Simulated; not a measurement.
Computed results, one entry a study.

### PtC (model cell, started as CsCl type): phonons and vibrational spectra

It takes space group Pm-3m (No. 221, cubic). Conventional cell: a = 2.771 Å, b = 2.771 Å, c = 2.771 Å, α = 90.00°, β = 90.00°, γ = 90.00°. Pt has 8 C at 2.40 Å nearest. C has 8 Pt at 2.40 Å nearest. Farther neighbours are not listed.

```
Pt C
1.0
     2.77125    0.00000    0.00000
     0.00000    2.77125    0.00000
     0.00000    0.00000    2.77125
Pt C
1 1
Direct
  0.00000 0.00000 0.00000
  0.50000 0.50000 0.50000
```

```yaml
method: DFT PBEsol, scalar-relativistic, plane waves, PAW
program: unnamed code
settings_of_one_run: cutoff 420 eV, 16×16×16 k-mesh, 4×4×4 q-mesh, Methfessel-Paxton occupations, smearing width 0.15 eV
cost: 5 runs, 4.2 min in all on 4 threads of Arm Neoverse V2, shared host (the runs of this entry)
notes: The structure was built from a prototype and need not be the compound’s stable phase. The program’s warnings: eigensolver not converged and vibrations at or below zero. With no gap, or one that is small against the smearing, the frequencies hang on the k mesh and the smearing, most of all near Kohn anomalies. Spin-orbit coupling is left out, which can matter for the heavy elements here. A phonon run warned that its eigensolver left some bands unconverged in a pass. The starting cell was built on a prototype and not taken from a measurement, so the phase need not exist. These are harmonic frequencies at zero temperature: anharmonic shifts, linewidths and thermal expansion are left out.
space_group_after_relaxation_within_0p01_a: Pm-3m
volume_per_atom: 10.6 Å³
electronic_character: no gap on this mesh
highest_optical_mode_at_the_zone_centre_no_lo_to_term: -274 cm⁻¹
lowest_optical_zone_centre_mode: -274 cm⁻¹
lowest_mode_on_the_q_mesh_acoustic_modes_at_gamma_apart: -278 cm⁻¹
highest_frequency_on_the_path_or_at_a_solved_wavevector: 344 cm⁻¹
imaginary_modes_on_the_4x4x4_q_mesh: yes
```

Modes are clearly imaginary (beyond 10i cm⁻¹) at 10 of the 10 irreducible wavevectors, most at q = (0, -0.5, -0.5) (278.2i cm⁻¹), so this structure is not a minimum of the energy. The optical modes at Γ form one degenerate level at -274 cm⁻¹ (negative means imaginary).

[Logs are printed without paths, hosts, clocks, repeated set-up lines and the standing remarks that a program may print on its own settings, such as how far it seeks lower states.]

[Hosts, paths, dates, database ids (printed as entryN), source tags and the programs' standing remarks are cut or masked in the printed files.]
